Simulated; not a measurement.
## SiC/Hf: a contact from a semiconductor to a metal

Wanted: barrier heights, local density of states and T(E) for SiC/Hf. The semiconductor is SiC zinc blende(111), undoped, with its far face capped by hydrogen, and the metal is Hf hcp(0001), with SiC wurtzite(0001) between them (whole bilayers). After relaxation the nearest pair at the metal is Hf–Si at 2.89 Å, along the normal. The common net has a side of 3.09 Å, which strains the semiconductor by -0.2 %, the layer between by +0.0 % and the metal by -3.4 %, against typed lattice constants near PBE's. The first steps treat the bulk crystals alone.

Program: an electronic-structure code. Level of theory: PBE DFT, plane waves, PAW files, in the first sound run; inputs show where later runs differ. Results are calculated unless marked as measured.

**1. Starting point**

Symmetry: R3m, No. 160, trigonal system. The conventional cell has a = 3.090 Å, b = 3.090 Å, c = 7.599 Å, α = 90.00°, β = 90.00°, γ = 120.00°. Nearest to Si lie 4 C at 1.89 to 1.90 Å. C has 4 Si at 1.89 to 1.90 Å nearest. Farther neighbours are not listed.

**2. Layer spacing of the electrode, 6 atoms, electrode SiC zinc blende(111)**

The electrode is held to the junction's net and relaxed along the normal; its spacing is used for the ideal lead layers.

File input.yaml:

```yaml
crystal:
  lattice:
    - [3.09, 0.0, 0.0]
    - [-1.545, 2.6760184977, 0.0]
    - [0.0, 0.0, 7.5986039995]
  atoms:
    - { symbol: Si, position: [0.0, 0.0, 0.0] }
    - { symbol: C, position: [0.0, 0.0, 0.25] }
    - { symbol: Si, position: [0.3333333333, 0.6666666667, 0.3333333333] }
    - { symbol: C, position: [0.3333333333, 0.6666666667, 0.5833333333] }
    - { symbol: Si, position: [0.6666666667, 0.3333333333, 0.6666666667] }
    - { symbol: C, position: [0.6666666667, 0.3333333333, 0.9166666667] }
kpoints:
  mp_grid: { grid: [12, 12, 4] }
scf:
  occupations: { method: fermi_dirac, width: 0.1 }
  max_iter: 150
hamiltonian:
  xc: pbe
relax:
  f_tol: 0.01
  max_steps: 40
  cell: { fix: [a, b, angles] }
```

Launch:

```bash
dft run input.yaml --threads 8 --pin off --max-ram 16384MiB --backend cpu --events-out ev --progress --plain --runs-dir out
```

Numbers of over 12 decimals in the logs are rounded to 6 here.

The program printed:

```text
Engine: dft, x86_64-unknown-linux-gnu
Pseudopotentials: kind: paw
Pseudopotential: Si, paw, valence charge 4, recommended cutoff 420 eV (normal), Si.paw
Pseudopotential: C, paw, valence charge 4, recommended cutoff 420 eV (normal), C.paw
Functional definition: PBE
  parameter kappa = 0.804
  parameter beta = 0.066725
  exchange = pbe_x(kappa = kappa, mu = beta*pi^2/3)
  correlation = pbe_c(beta = beta)
Crystal: 6 atoms, lattice volume = 62.832 Å³
Basis set: ecut = 420 eV, 1225 PW (Γ), exchange–correlation on 48×48×108 points (8 copies of the dense FFT grid, shifted against one another)
Bands: 18, of which v1, the nominal top of the filled ones, is band 12 counted from 1 (11 counted from 0)
Symmetry: 18 space group operations
Space group: R3m (ITA 160), of the structure as read, at distance tolerance 4.0e-5 Å
k-points: 69 of 576 (time reversal used)
Non-local potential: Si, projectors of the file, l = 0: 2, l = 1: 2, l = 2: 2
Non-local potential: C, projectors of the file, l = 0: 2, l = 1: 2, l = 2: 1
PAW form: soft (Blöchl's): semilocal exchange-correlation on the pseudo side does not see the compensation charge
PAW one-centre angular grid: Si, 110 points (default); XC on 64 Gauss nodes
PAW one-centre angular grid: C, 110 points (default); XC on 64 Gauss nodes
Initial density: superposition of atomic densities (neutral atoms: chi_scale 0, normalization atom), corrected by the library's trained network
Initial wavefunctions: pseudopotential atomic-orbital guess
Functional: x = pbe(κ = 0.804, μ = 0.219515), c = pbe(β = 0.066725)
SCF iter   1: F=—  HF=-2661.479184 eV  |F-HF|=—  |Δ(HF+E_count)|=         —  Δρ=2.36e-3  dr2=3.69e-3  ethr=1.77e-3  ⟨swp⟩=5.8  Hψ=7141  notcnv=0
preconditioner: auto → none  [insulator: Δε(μ)=1.338 eV  Ē_g=11.876 eV  σ=0.100 eV  W_gap=1.00  n_scr=4 (ndim 8)  ℏωp=22.9 eV  f_vac=0.000  D(μ)=0.00/eV (n_scr^D=0)  ε∞_Penn≈4.7]
SCF iter   2: F=—  HF=-2661.479151 eV  |F-HF|=—  |Δ(HF+E_count)|=   3.25e-5  Δρ=5.53e-4  dr2=5.72e-5  ethr=1.54e-5  ⟨swp⟩=2.3  Hψ=2587  notcnv=0
SCF iter   3: F=—  HF=-2661.479320 eV  |F-HF|=—  |Δ(HF+E_count)|=   1.69e-4  Δρ=2.58e-4  dr2=1.18e-5  ethr=2.39e-7  ⟨swp⟩=2.8  Hψ=1966  notcnv=0
iter 4 did not close the SCF: its close was put off for the readings that it lacked (scf_convergence_deferred on its scf_iter line)
SCF iter   4: F=-2661.479366 eV  HF=-2661.479366 eV  |F-HF|=1.87e-7  |Δ(HF+E_count)|=   4.61e-5  Δρ=1.36e-5  dr2=5.13e-8  ethr=4.93e-8  ⟨swp⟩=2.0  Hψ=1943  notcnv=0
iter 5 did not close the SCF: its close was put off for the readings that it lacked (scf_convergence_deferred on its scf_iter line)
SCF iter   5: F=-2661.479367 eV  HF=-2661.479367 eV  |F-HF|=6.87e-10  |Δ(HF+E_count)|=   2.10e-7  Δρ=1.53e-6  dr2=1.00e-9  ethr=2.14e-10  ⟨swp⟩=2.0  Hψ=1966  notcnv=0
SCF iter   6: F=-2661.479367 eV  HF=-2661.479367 eV  |F-HF|=4.05e-11  |Δ(HF+E_count)|=  8.23e-10  Δρ=2.85e-7  dr2=2.99e-11  ethr=4.18e-12  ⟨swp⟩=1.3  Hψ=3509  notcnv=0
SCF 1 converged in 6 iterations: F = -2661.479367 eV  dr2 = 2.99e-11
  greatest PAW one-centre occupation: 0.644 electrons in one spin orbital (limit 2), on the C atom at site 5 (counted from 0), in its partial waves of l = 0
relax step   1: F+E_penalty+E_count = -2661.47936651 eV  Δ(F+E_penalty+E_count) = +0.000e0 eV  max|allowed force component| = 3.411e-2 eV/Å  Δτ_max = 0.0000 Å  P = +0.607 GPa  Ω = 62.832 Å³  fix = [a, b, alpha, beta, gamma]  reactions: a +1.296, b +1.296 GPa  (6 SCF iters, dr2 threshold 1.00e-7 eV, accepted)
Crystal: 6 atoms, lattice volume = 62.780 Å³
Initial density: handed on by an earlier stage of this run
Initial wavefunctions: those handed on with the density
iter 1 solved again at ethr=1.65e-7 eV; its pass at ethr=3.10e-3 eV (dr2=3.97e-5 eV) is discarded
SCF iter   1: F=—  HF=-2661.479617 eV  |F-HF|=—  |Δ(HF+E_count)|=         —  Δρ=2.48e-4  dr2=4.24e-5  ethr=1.65e-7  ⟨swp⟩=2.8  Hψ=6922  notcnv=0
preconditioner: auto → none  [insulator: Δε(μ)=1.366 eV  Ē_g=11.892 eV  σ=0.100 eV  W_gap=1.00  n_scr=4 (ndim 8)  ℏωp=23.0 eV  f_vac=0.000  D(μ)=0.00/eV (n_scr^D=0)  ε∞_Penn≈4.7]
SCF iter   2: F=—  HF=-2661.479629 eV  |F-HF|=—  |Δ(HF+E_count)|=   1.24e-5  Δρ=6.18e-5  dr2=1.84e-6  ethr=1.65e-7  ⟨swp⟩=2.0  Hψ=1884  notcnv=0
iter 3 did not close the SCF: its close was put off for the readings that it lacked (scf_convergence_deferred on its scf_iter line)
SCF iter   3: F=-2661.479629 eV  HF=-2661.479629 eV  |F-HF|=5.77e-10  |Δ(HF+E_count)|=   4.82e-7  Δρ=1.71e-5  dr2=9.67e-8  ethr=7.67e-9  ⟨swp⟩=2.3  Hψ=2084  notcnv=0
iter 4 did not close the SCF: its close was put off for the readings that it lacked (scf_convergence_deferred on its scf_iter line)
SCF iter   4: F=-2661.479629 eV  HF=-2661.479629 eV  |F-HF|=1.71e-9  |Δ(HF+E_count)|=   6.03e-9  Δρ=2.89e-6  dr2=2.13e-9  ethr=4.03e-10  ⟨swp⟩=2.0  Hψ=2070  notcnv=0
iter 5 did not close the SCF: its close was put off for the readings that it lacked (scf_convergence_deferred on its scf_iter line)
SCF iter   5: F=-2661.479629 eV  HF=-2661.479629 eV  |F-HF|=4.18e-11  |Δ(HF+E_count)|=   1.86e-9  Δρ=3.42e-7  dr2=3.94e-11  ethr=8.88e-12  ⟨swp⟩=2.7  Hψ=2136  notcnv=0
SCF iter   6: F=-2661.479629 eV  HF=-2661.479629 eV  |F-HF|=4.55e-13  |Δ(HF+E_count)|=  4.96e-11  Δρ=5.57e-8  dr2=8.86e-13  ethr=1.00e-12  ⟨swp⟩=1.0  Hψ=2760  notcnv=0
SCF 2 converged in 6 iterations: F = -2661.479629 eV  dr2 = 8.86e-13
relax step   2: F+E_penalty+E_count = -2661.47962892 eV  Δ(F+E_penalty+E_count) = -2.624e-4 eV  max|allowed force component| = 2.836e-2 eV/Å  Δτ_max = 0.0000 Å  P = +0.787 GPa  Ω = 62.780 Å³  energy of the carried Pulay correction = +9.321e-5 eV  fix = [a, b, alpha, beta, gamma]  reactions: a +1.332, b +1.332 GPa  (6 SCF iters, dr2 threshold 6.00e-7 eV, accepted)
Crystal: 6 atoms, lattice volume = 62.753 Å³
iter 1 solved again at ethr=8.37e-8 eV; its pass at ethr=3.10e-3 eV (dr2=2.01e-5 eV) is discarded
SCF iter   1: F=—  HF=-2661.479735 eV  |F-HF|=—  |Δ(HF+E_count)|=         —  Δρ=1.92e-4  dr2=2.26e-5  ethr=8.37e-8  ⟨swp⟩=2.8  Hψ=6806  notcnv=0
preconditioner: auto → none  [insulator: Δε(μ)=1.363 eV  Ē_g=11.895 eV  σ=0.100 eV  W_gap=1.00  n_scr=4 (ndim 8)  ℏωp=23.0 eV  f_vac=0.000  D(μ)=0.00/eV (n_scr^D=0)  ε∞_Penn≈4.7]
SCF iter   2: F=—  HF=-2661.479750 eV  |F-HF|=—  |Δ(HF+E_count)|=   1.52e-5  Δρ=5.45e-5  dr2=1.31e-6  ethr=8.37e-8  ⟨swp⟩=2.4  Hψ=1939  notcnv=0
iter 3 did not close the SCF: its close was put off for the readings that it lacked (scf_convergence_deferred on its scf_iter line)
SCF iter   3: F=-2661.479750 eV  HF=-2661.479750 eV  |F-HF|=1.94e-9  |Δ(HF+E_count)|=   4.29e-7  Δρ=1.21e-5  dr2=4.39e-8  ethr=5.48e-9  ⟨swp⟩=2.6  Hψ=2039  notcnv=0
iter 4 did not close the SCF: its close was put off for the readings that it lacked (scf_convergence_deferred on its scf_iter line)
SCF iter   4: F=-2661.479750 eV  HF=-2661.479750 eV  |F-HF|=4.22e-10  |Δ(HF+E_count)|=  9.16e-10  Δρ=2.62e-6  dr2=1.95e-9  ethr=1.83e-10  ⟨swp⟩=2.2  Hψ=2051  notcnv=0
iter 5 did not close the SCF: its close was put off for the readings that it lacked (scf_convergence_deferred on its scf_iter line)
SCF iter   5: F=-2661.479750 eV  HF=-2661.479750 eV  |F-HF|=2.14e-11  |Δ(HF+E_count)|=  5.78e-10  Δρ=2.56e-7  dr2=2.06e-11  ethr=8.14e-12  ⟨swp⟩=2.0  Hψ=2055  notcnv=0
SCF iter   6: F=-2661.479750 eV  HF=-2661.479750 eV  |F-HF|=9.09e-13  |Δ(HF+E_count)|=  2.73e-11  Δρ=4.57e-8  dr2=5.36e-13  ethr=1.00e-12  ⟨swp⟩=1.0  Hψ=2760  notcnv=0
SCF 3 converged in 6 iterations: F = -2661.479750 eV  dr2 = 5.36e-13
relax step   3: F+E_penalty+E_count = -2661.47974980 eV  Δ(F+E_penalty+E_count) = -1.209e-4 eV  max|allowed force component| = 9.692e-3 eV/Å  Δτ_max = 0.0004 Å  P = +0.880 GPa  Ω = 62.753 Å³  energy of the carried Pulay correction = +1.419e-4 eV  fix = [a, b, alpha, beta, gamma]  reactions: a +1.322, b +1.322 GPa  (6 SCF iters, dr2 threshold 2.31e-7 eV, accepted)
Initial wavefunctions: pseudopotential atomic-orbital guess (no wavefunctions were taken with the density)
iter 1 solved again at ethr=7.94e-8 eV; its pass at ethr=3.10e-3 eV (dr2=1.91e-5 eV) is discarded
SCF iter   1: F=—  HF=-2661.479601 eV  |F-HF|=—  |Δ(HF+E_count)|=         —  Δρ=7.19e-6  dr2=7.19e-9  ethr=7.94e-8  ⟨swp⟩=3.0  Hψ=10469  notcnv=0
preconditioner: auto → none  [insulator: Δε(μ)=1.362 eV  Ē_g=11.894 eV  σ=0.100 eV  W_gap=1.00  n_scr=4 (ndim 8)  ℏωp=23.0 eV  f_vac=0.000  D(μ)=0.00/eV (n_scr^D=0)  ε∞_Penn≈4.7]
SCF iter   2: F=—  HF=-2661.479625 eV  |F-HF|=—  |Δ(HF+E_count)|=   2.37e-5  Δρ=3.91e-6  dr2=2.54e-9  ethr=2.99e-11  ⟨swp⟩=3.1  Hψ=2779  notcnv=0
SCF iter   3: F=—  HF=-2661.479625 eV  |F-HF|=—  |Δ(HF+E_count)|=   1.73e-9  Δρ=2.44e-6  dr2=7.94e-10  ethr=1.06e-11  ⟨swp⟩=1.0  Hψ=1242  notcnv=0
iter 4 did not close the SCF: its close was put off for the readings that it lacked (scf_convergence_deferred on its scf_iter line)
SCF iter   4: F=-2661.479625 eV  HF=-2661.479625 eV  |F-HF|=9.09e-13  |Δ(HF+E_count)|=   1.51e-9  Δρ=2.29e-7  dr2=1.77e-11  ethr=3.31e-12  ⟨swp⟩=2.6  Hψ=2053  notcnv=0
iter 5 did not close the SCF: its close was put off for the readings that it lacked (scf_convergence_deferred on its scf_iter line)
SCF iter   5: F=-2661.479625 eV  HF=-2661.479625 eV  |F-HF|=2.27e-12  |Δ(HF+E_count)|=  9.09e-12  Δρ=9.23e-8  dr2=3.44e-12  ethr=1.00e-12  ⟨swp⟩=1.0  Hψ=1242  notcnv=0
iter 6 did not close the SCF: its close was put off for the readings that it lacked (scf_convergence_deferred on its scf_iter line)
SCF iter   6: F=-2661.479625 eV  HF=-2661.479625 eV  |F-HF|=9.09e-13  |Δ(HF+E_count)|=  9.09e-13  Δρ=3.65e-8  dr2=4.37e-13  ethr=1.00e-12  ⟨swp⟩=1.0  Hψ=1242  notcnv=0
iter 7 did not close the SCF: its close was put off for the readings that it lacked (scf_convergence_deferred on its scf_iter line)
SCF iter   7: F=-2661.479625 eV  HF=-2661.479625 eV  |F-HF|=4.55e-13  |Δ(HF+E_count)|=  9.09e-13  Δρ=1.99e-8  dr2=1.25e-13  ethr=1.00e-12  ⟨swp⟩=1.0  Hψ=1242  notcnv=0
SCF iter   8: F=-2661.479625 eV  HF=-2661.479625 eV  |F-HF|=9.09e-13  |Δ(HF+E_count)|=  4.55e-13  Δρ=5.43e-9  dr2=7.85e-15  ethr=1.00e-12  ⟨swp⟩=1.8  Hψ=2932  notcnv=0
SCF 4 converged in 8 iterations: F = -2661.479625 eV  dr2 = 7.85e-15
relax step   4: F+E_penalty+E_count = -2661.47962451 eV  Δ(F+E_penalty+E_count) = +1.253e-4 eV  max|allowed force component| = 9.687e-3 eV/Å  Δτ_max = 0.0000 Å  P = +0.877 GPa  Ω = 62.753 Å³  fix = [a, b, alpha, beta, gamma]  reactions: a +1.320, b +1.320 GPa  stress off target by 1.07e-2 GPa on what of the cell is left free  SCF on the basis re-selected at this cell (its energy is not comparable with the rows above)  (8 SCF iters)
basis re-selected at this cell: Δ(F+E_penalty+E_count) = +1.253e-4 eV, ΔP = -0.003 GPa vs the last step (what re-selecting the basis moved, of the pressure what is left beyond the Pulay correction that the steps carried, after the strain that the cell walked since its last selection, with what the two solves' SCF thresholds leave and, on support functions, any second-order correction that the steps lacked; it is no m [...]
SCF converged after 8 iterations
Free energy (F): -2661.479625 eV
Harris-Foulkes:  -2661.479625 eV  (|F-HF|=9.09e-13)
Internal energy: -2661.479569 eV  (E = F + TS)
E sigma→0 (E₀):  -2661.479597 eV
Entropy (-TS):   -0.000055 eV (-0.009 meV/atom)
Fermi energy:    10.121481 eV
--- Per-component energies (eV) ---
  E_band       = 83.491675
  E_kinetic    = 405.408620
  E_local      = -315.202422  (includes V_loc(G=0)·N_el)
  E_nonlocal   = 155.142734
  E_hartree    = 96.489220
  E_xc         = -315.928607
  E_vxc        = -327.353042  (∫ρ·V_xc dr)
  E_paw        = -1836.120591  (= ΣΔE_a)
  E_vpaw       = -27.482688  (= ΣTr[D̂ρ^β])
  E_aug_tail   = 0.000034  (compensation charges beyond the density's cutoff)
  E_ewald      = -851.268555
  E_smearing   = -0.000055  (= −TS)
  E_closure    = 0.000000  (closes the sum)
  Σ components = -2661.479625   (vs F -2661.479625, Δ=0.00e0)
--- Forces (eV/Å), atoms counted from 1 ---
  atom   1  Si    -0.00000000     0.00000000     0.00968752
  atom   2  C      0.00000000    -0.00000000    -0.00968737
  atom   3  Si    -0.00000000     0.00000000     0.00968752
  atom   4  C      0.00000000    -0.00000000    -0.00968737
  atom   5  Si    -0.00000000     0.00000000     0.00968752
  atom   6  C      0.00000000    -0.00000000    -0.00968737
  max |Σ_I F_I| component: 4.62e-7 eV/Å
--- Stress (GPa, compression-positive) ---
        1.320379       0.000000      -0.000000
        0.000000       1.320379      -0.000000
       -0.000000      -0.000000      -0.010722
  P = ⅓ Tr σ = 0.8767 GPa (8.767 kbar)
--- Relaxed structure (3 steps of the walk, 3 accepted, 1 SCFs on fresh bases) ---
  F+E_penalty+E_count = -2661.47962451 eV   max|allowed force component| = 9.687e-3 eV/Å   (the final SCF, on the basis selected at the relaxed cell)
  cell:  # Å, volume = 62.7526 Å³
    - [3.090000, 0, 0]
    - [-1.545000, 2.676018, 0]
    - [0, 0, 7.588990]
  atoms:
    - { symbol: Si, position: [0, 0, 4.874962055265287e-5] }
    - { symbol: C, position: [0, 0, 0.249951] }
    - { symbol: Si, position: [0.333333, 0.666667, 0.333382] }
    - { symbol: C, position: [0.333333, 0.666667, 0.583285] }
    - { symbol: Si, position: [0.666667, 0.333333, 0.666715] }
    - { symbol: C, position: [0.666667, 0.333333, 0.916618] }
```

Wall time 6.2 s (8 threads of Intel Xeon at 2.70GHz, shared host); peak memory 0.55 GiB.

Step by step:

```csv
step,energy less that of the first step (eV),largest force component (eV/Å),pressure (GPa),volume (Å³)
1,0.0000,0.0341,0.61,62.83
2,-0.0003,0.0284,0.79,62.78
3,-0.0004,0.0097,0.88,62.75
4*,-0.0003,0.0097,0.88,62.75
```

Relaxation steps marked * repeat the geometry before them on a plane-wave basis chosen anew for their cell, so energy and pressure can jump there.

The run keeps the 18 symmetry operations that it works with, so distortions that break them were not tested.

```csv
cell as run,before,after,change
a (Å),3.090,3.090,+0.0 %
b (Å),3.090,3.090,+0.0 %
c (Å),7.599,7.589,-0.1 %
volume (Å³/atom),10.47,10.46,-0.1 %
```

The relaxed structure:

```xyz
6
Lattice="3.0900 0.0000 0.0000 -1.5450 2.6760 0.0000 0.0000 0.0000 7.5890" Properties=species:S:1:pos:R:3 pbc="T T T"
Si    0.0000    0.0000    0.0004
C     0.0000    0.0000    1.8969
Si    0.0000    1.7840    2.5300
C     0.0000    1.7840    4.4265
Si    1.5450    0.8920    5.0597
C     1.5450    0.8920    6.9562
```

Numbers from this step:

```yaml
free_energy: -2661.4796 eV
fermi_energy: 10.12 eV
pressure: 0.8767 GPa
```

The cell shrank by 0.1 % in volume.

(Continued in part 2 of 5.)

[Logs are printed without paths, hosts, clocks, repeated set-up lines and the standing remarks that a program may print on its own settings, such as how far it seeks lower states.]

[Hosts, paths, dates, database ids (printed as entryN), source tags and the programs' standing remarks are cut or masked in the printed files.]
